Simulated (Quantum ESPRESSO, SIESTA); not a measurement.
# zincblende SiC: electronic free energy of the static lattice less the lowest against volume, fitted and tested on a withheld row

System: zincblende SiC, 1 Si and 1 C in the cell, space group F-43m.

Method: Kohn-Sham DFT, PBEsol, GBRV 1.5 ultrasoft pseudopotentials, plane waves (Quantum ESPRESSO 7.5). Settings shared by all rows: setting pp gbrv-pbesol-1.5, setting xc PBEsol, setting ecut 50, setting ecutrho 300, setting stress on, setting alpha 0.7, setting mix plain, setting width 0.01, setting sym 1, setting ε 1.00e-8, setting k (9, 9, 9), 9×9×9 k-mesh.

Each row is one run; the cell is scaled evenly and the fractional positions agree within 0.0002.

Results; the value marked ? is withheld (times on 2 MPI ranks of Arm Neoverse N1, shared host):

| volume (Å³/atom) | electronic free energy of the static lattice less the lowest (meV/atom) | time |
| --- | --- | --- |
| 9.6632 | 33.96 | 4.2 s |
| 9.8732 | 15.51 | 4.2 s |
| 10.083 | 4.42 | 4.3 s |
| 10.293 | 0.00 | 5.7 s |
| 10.503 | 1.61 | 5.7 s |
| 10.713 | ? | 5.7 s |
| 10.924 | 20.73 | 5.8 s |
| 11.134 | 37.23 | 5.8 s |
| 11.344 | 57.79 | 5.8 s |

Choose a law, fit it, and give the withheld electronic free energy of the static lattice less the lowest (volume = 10.713 Å³/atom).

**Law.** Energy against volume follows the Birch–Murnaghan form, which is a polynomial in the Eulerian strain: third order, a cubic in t = (V/10.503)^(−2/3) − 1. In symbols, E = c0 + c1 t + c2 t² + c3 t³, with electronic free energy of the static lattice less the lowest in meV/atom.

**Fit.** Least squares on 8 rows gives c0 = 1.602, c1 = -331.686, c2 = 15761.5 and c3 = -724.842.

| volume (Å³/atom) | t | computed | fit | computed − fit |
| --- | --- | --- | --- | --- |
| 9.6632 | 0.05713 | 33.96 | 33.960 | 0.000 |
| 9.8732 | 0.042086 | 15.51 | 15.506 | 0.004 |
| 10.083 | 0.02758 | 4.42 | 4.428 | -0.008 |
| 10.293 | 0.013556 | 0.00 | 0.000 | 0.000 |
| 10.503 | 0 | 1.61 | 1.602 | 0.008 |
| 10.924 | -0.025861 | 20.73 | 20.733 | -0.003 |
| 11.134 | -0.038148 | 37.23 | 37.233 | -0.003 |
| 11.344 | -0.050056 | 57.79 | 57.787 | 0.003 |

The slope vanishes at t = 0.01053, so the minimum lies at V = 10.503 × (1 + t)^(−3/2) = 10.34 Å³/atom. There B = V d²E/dV² = (4/9)(1 + t)² (d²E/dt²) / V = 221 GPa.

**Prediction.** At volume = 10.713 Å³/atom, t = -0.013111, so the law predicts 8.662 meV/atom. The computed value is 8.70 meV/atom, 0.038 above the prediction. The row lies between fitted rows, so this is an interpolation. The miss is 8.2 times the rms residual of the fit, 0.005.

[Hosts, paths, dates, database ids (printed as entryN), source tags and the programs' standing remarks are cut or masked in the printed files.]
